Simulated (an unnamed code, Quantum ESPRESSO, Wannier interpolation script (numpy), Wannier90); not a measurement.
# free-standing square Re monolayer, spacing 3.069 A: anomalous Hall and Nernst conductivities from Wannier functions, part 2 of 3

Wanted: a Wannier model of free-standing square Re monolayer, spacing 3.069 A with spin–orbit coupling, checked against the run, and its Hall response.

Quantum ESPRESSO and Wannier90; PBEsol, plane waves, spinors with spin–orbit coupling; Wannier interpolation.

So far. Step 2 (Self-consistent run): The run ends ferromagnetic, in the typed pattern.

### Step 7. Check of the interpolation

Level of this step: PBEsol plane-wave DFT on spinors with spin-orbit coupling, PseudoDojo norm-conserving fully relativistic potentials; Wannier interpolation (Wannier90).

Before any sum the model is held against the path.

Contents of w.win:

```
(the same file with)
geninterp = true
```

Launch:

```
$ OMP_NUM_THREADS=1 postw90.x w > geninterp.out
```

The program printed:

```text
[excerpt: banners, tables of k-points and intermediate centres left out]
                                    SYSTEM
                                    ------
                              Lattice Vectors (Ang)
                    a_1     3.069000   0.000000   0.000000
                    a_2     0.000000   3.069000   0.000000
                    a_3     0.000000   0.000000  14.000000
                   Unit Cell Volume:     131.86265  (Ang^3)
                        Reciprocal-Space Vectors (Ang^-1)
                    b_1     2.047307   0.000000   0.000000
                    b_2     0.000000   2.047307   0.000000
                    b_3     0.000000   0.000000   0.448799
 *----------------------------------------------------------------------------*
 |   Site       Fractional Coordinate          Cartesian Coordinate (Ang)     |
 +----------------------------------------------------------------------------+
 | re   1   0.00000   0.00000   0.50000   |    0.00000   0.00000   7.00000    |
 *----------------------------------------------------------------------------*
 *-------------------------------- POSTW90 -----------------------------------*
 |  Number of Wannier Functions               :                18             |
 |  Number of electrons per state             :                 1             |
 |  Scissor shift applied to conduction bands :             0.000             |
 |  Number of valence bands                   :       not defined             |
 |  Fermi energy (eV)                         :             0.000             |
 |  Output verbosity (1=low, 5=high)          :                 1             |
 |  Timing Level (1=low, 5=high)              :                 1             |
 |  Optimisation (0=memory, 3=speed)          :                 3             |
[... cut ...]
 *----------------------------------------------------------------------------*
 *----------------------------------------------------------------------------*
 *------------------------Generic Band Interpolation--------------------------*
 |  Compute Properties at given k-points      :                 T             |
 |  Calculate band gradients                  :                 F             |
 |  Write data into a single file             :                 T             |
 *----------------------------------------------------------------------------*
 *---------------------------------- K-MESH ----------------------------------*
 +----------------------------------------------------------------------------+
 |                    Distance to Nearest-Neighbour Shells                    |
 |                    ------------------------------------                    |
 |          Shell             Distance (Ang^-1)          Multiplicity         |
 |          -----             -----------------          ------------         |
 +----------------------------------------------------------------------------+
 | The b-vectors are chosen automatically                                     |
 | The following shells are used:                       1,  2                 |
 +----------------------------------------------------------------------------+
 |                        Shell   # Nearest-Neighbours                        |
 |                        -----   --------------------                        |
 |                          1               4                                 |
 |                          2               2                                 |
 +----------------------------------------------------------------------------+
 | Completeness relation is fully satisfied [Eq. (B1), PRB 56, 12847 (1997)]  |
 +----------------------------------------------------------------------------+
 |                  b_k Vectors (Ang^-1) and Weights (Ang^2)                  |
 |                  ----------------------------------------                  |
 |            No.         b_k(x)      b_k(y)      b_k(z)        w_b           |
 |            ---        --------------------------------     --------        |
 +----------------------------------------------------------------------------+
 |                           b_k Directions (Ang^-1)                          |
 |                           -----------------------                          |
 |            No.           x           y           z                         |
 |            ---        --------------------------------                     |
 +----------------------------------------------------------------------------+
 Reading restart information from file w.chk :
 written on   at 22:08:59 ... done
 *---------------------------------------------------------------------------*
 |                      Generic Band Interpolation routines                  |
 *---------------------------------------------------------------------------*
 |                                All done.                                  |
 *---------------------------------------------------------------------------*
 All done: postw90 exiting
```

Wannier model against the run's bands. Electronic bands along the path, in eV, zero at the Fermi level; # counts the bands kept:

| point | #4 | #5 | #6 | #7 | #8 | #9 | #10 | #11 |
| --- | --- | --- | --- | --- | --- | --- | --- | --- |
| Γ | -2.06 | -1.69 | -0.29 | 0.56 | 0.63 | 1.08 | 1.20 | 1.33 |
| halfway | -1.35 | -1.29 | -1.13 | -0.13 | 0.26 | 0.59 | 0.84 | 1.39 |
| X | -1.26 | -0.85 | -0.08 | 0.33 | 0.72 | 0.93 | 1.23 | 1.24 |
| halfway | -1.02 | -1.01 | -0.61 | -0.51 | -0.32 | 0.60 | 1.36 | 3.12 |
| M | -1.18 | -0.86 | -0.19 | -0.18 | 1.66 | 2.58 | 3.31 | 3.99 |
| halfway | -1.22 | -1.15 | -0.74 | -0.32 | -0.25 | 0.07 | 0.59 | 0.62 |
| Γ | -2.06 | -1.69 | -0.29 | 0.56 | 0.63 | 1.08 | 1.20 | 1.33 |

The same for DFT:

| point | #4 | #5 | #6 | #7 | #8 | #9 | #10 | #11 |
| --- | --- | --- | --- | --- | --- | --- | --- | --- |
| Γ | -2.06 | -1.69 | -0.29 | 0.56 | 0.63 | 1.08 | 1.20 | 1.33 |
| X | -1.25 | -0.84 | -0.08 | 0.33 | 0.72 | 0.96 | 1.23 | 1.27 |
| M | -1.18 | -0.85 | -0.18 | -0.17 | 1.66 | 2.60 | 3.33 | 3.87 |
| Γ | -2.06 | -1.69 | -0.29 | 0.56 | 0.63 | 1.08 | 1.20 | 1.33 |

This step gave:

| Quantity | Value |
| --- | --- |
| miss along the path near the Fermi energy, r.m.s. | 0.0126 eV |
| miss along the path near the Fermi energy, largest | 0.066 eV |

### Step 8. Hall conductivity by postw90

postw90 sums the same curvature point by point at zero temperature, here on a coarse mesh as a check of size and sign.

Contents of w.win:

```
(the same file with)
berry = true
berry_task = ahc
berry_kmesh = 50 50 1
berry_curv_adpt_kmesh = 5
berry_curv_adpt_kmesh_thresh = 100
fermi_energy_min = -2.6598
fermi_energy_max = -0.6598
fermi_energy_step = 0.1
```

Launch:

```
$ OMP_NUM_THREADS=1 mpirun -n 2 postw90.x w > ahc.out
```

The program printed:

```text
[excerpt: banners, tables of k-points and intermediate centres left out]
                                    SYSTEM
                                    ------
                              Lattice Vectors (Ang)
                    a_1     3.069000   0.000000   0.000000
                    a_2     0.000000   3.069000   0.000000
                    a_3     0.000000   0.000000  14.000000
                   Unit Cell Volume:     131.86265  (Ang^3)
                        Reciprocal-Space Vectors (Ang^-1)
                    b_1     2.047307   0.000000   0.000000
                    b_2     0.000000   2.047307   0.000000
                    b_3     0.000000   0.000000   0.448799
 *----------------------------------------------------------------------------*
 |   Site       Fractional Coordinate          Cartesian Coordinate (Ang)     |
 +----------------------------------------------------------------------------+
 | re   1   0.00000   0.00000   0.50000   |    0.00000   0.00000   7.00000    |
 *----------------------------------------------------------------------------*
 *-------------------------------- POSTW90 -----------------------------------*
 |  Number of Wannier Functions               :                18             |
 |  Number of electrons per state             :                 1             |
 |  Scissor shift applied to conduction bands :             0.000             |
 |  Number of valence bands                   :       not defined             |
 |  Fermi energy     :      21 steps from   -2.660 to   -0.660 eV             |
 |  Output verbosity (1=low, 5=high)          :                 1             |
 |  Timing Level (1=low, 5=high)              :                 1             |
 |  Optimisation (0=memory, 3=speed)          :                 3             |
[... cut ...]
 ==========    -9.6947   -19.3783  -693.9747
 Fermi energy (ev):   -1.6598
  Points triggering refinement:    8( 0.32%)
 AHC (S/cm)       x          y          z
 ==========    -8.6100   -21.2664  -885.2254
 Fermi energy (ev):   -1.5598
  Points triggering refinement:    8( 0.32%)
 AHC (S/cm)       x          y          z
 ==========    -3.7215   -16.7370  -890.6372
 Fermi energy (ev):   -1.4598
  Points triggering refinement:    8( 0.32%)
 AHC (S/cm)       x          y          z
 ==========     1.9900   -11.7301  -753.5308
 Fermi energy (ev):   -1.3598
  Points triggering refinement:   12( 0.48%)
 AHC (S/cm)       x          y          z
 ==========     9.5390    -6.6639  -447.4501
 Fermi energy (ev):   -1.2598
  Points triggering refinement:    2( 0.08%)
 AHC (S/cm)       x          y          z
 ==========    15.6554    -4.7086  -298.3087
 Fermi energy (ev):   -1.1598
  Points triggering refinement:    8( 0.32%)
 AHC (S/cm)       x          y          z
 ==========    14.3465    -3.4015  -285.5720
 Fermi energy (ev):   -1.0598
  Points triggering refinement:    5( 0.20%)
 AHC (S/cm)       x          y          z
 ==========    18.6037   -18.0022  -132.2241
 Fermi energy (ev):   -0.9598
  Points triggering refinement:    8( 0.32%)
 AHC (S/cm)       x          y          z
 ==========    14.4913    -0.0173  -123.0262
 Fermi energy (ev):   -0.8598
  Points triggering refinement:    8( 0.32%)
 AHC (S/cm)       x          y          z
 ==========    10.8970    11.5858   230.8064
 Fermi energy (ev):   -0.7598
  Points triggering refinement:    5( 0.20%)
 AHC (S/cm)       x          y          z
 ==========    23.8516    17.6755   -60.4979
 Fermi energy (ev):   -0.6598
  Points triggering refinement:    0( 0.00%)
 AHC (S/cm)       x          y          z
 ==========    20.9909    13.9412    46.2057
 All done: postw90 exiting
```

Hardware: 2 MPI ranks.

T = 0 K, mesh [50, 50, 1]. The anomalous Hall conductivity, xy by shift of the Fermi energy, zero at the Fermi energy typed for the model:

| shift of the Fermi energy (eV) | anomalous Hall conductivity, xy (e²/h) |
| --- | --- |
| -1.000 | -0.268 |
| -0.900 | -1.52 |
| -0.800 | -2.57 |
| -0.700 | -1.79 |
| -0.600 | -0.16 |
| -0.500 | -0.064 |
| -0.400 | -0.235 |
| -0.300 | -1.45 |
| -0.200 | -1.94 |
| -0.100 | -2.51 |
| 0.000 | -3.20 |
| 0.100 | -3.22 |
| 0.200 | -2.72 |
| 0.300 | -1.62 |
| 0.400 | -1.08 |
| 0.500 | -1.03 |
| 0.600 | -0.478 |
| 0.700 | -0.444 |
| 0.800 | 0.834 |
| 0.900 | -0.219 |
| 1.000 | 0.167 |

The scan is centred on the Fermi energy typed for the model. At zero temperature and on this coarse mesh it is a rough check: at zero shift it gives -3.199 against -3.169 from the script's dense sum.

(Part 2 of 3 ends here.)

[Logs and program files are shortened in this print: banners, set-up blocks, solver, clock and traceback lines can be left out without a mark of their own.]

[Logs are printed without paths, hosts, clocks, repeated set-up lines and the standing remarks that a program may print on its own settings, such as how far it seeks lower states.]

[Hosts, paths, dates, database ids (printed as entryN), source tags and the programs' standing remarks are cut or masked in the printed files.]

[Where a cell is said to come from a database of computed structures, the database is the Materials Project.]

[Lattice constants of own cells that a recipe calls measured were typed without a cited source.]

[This study's Quantum ESPRESSO runs used version 7.5.]
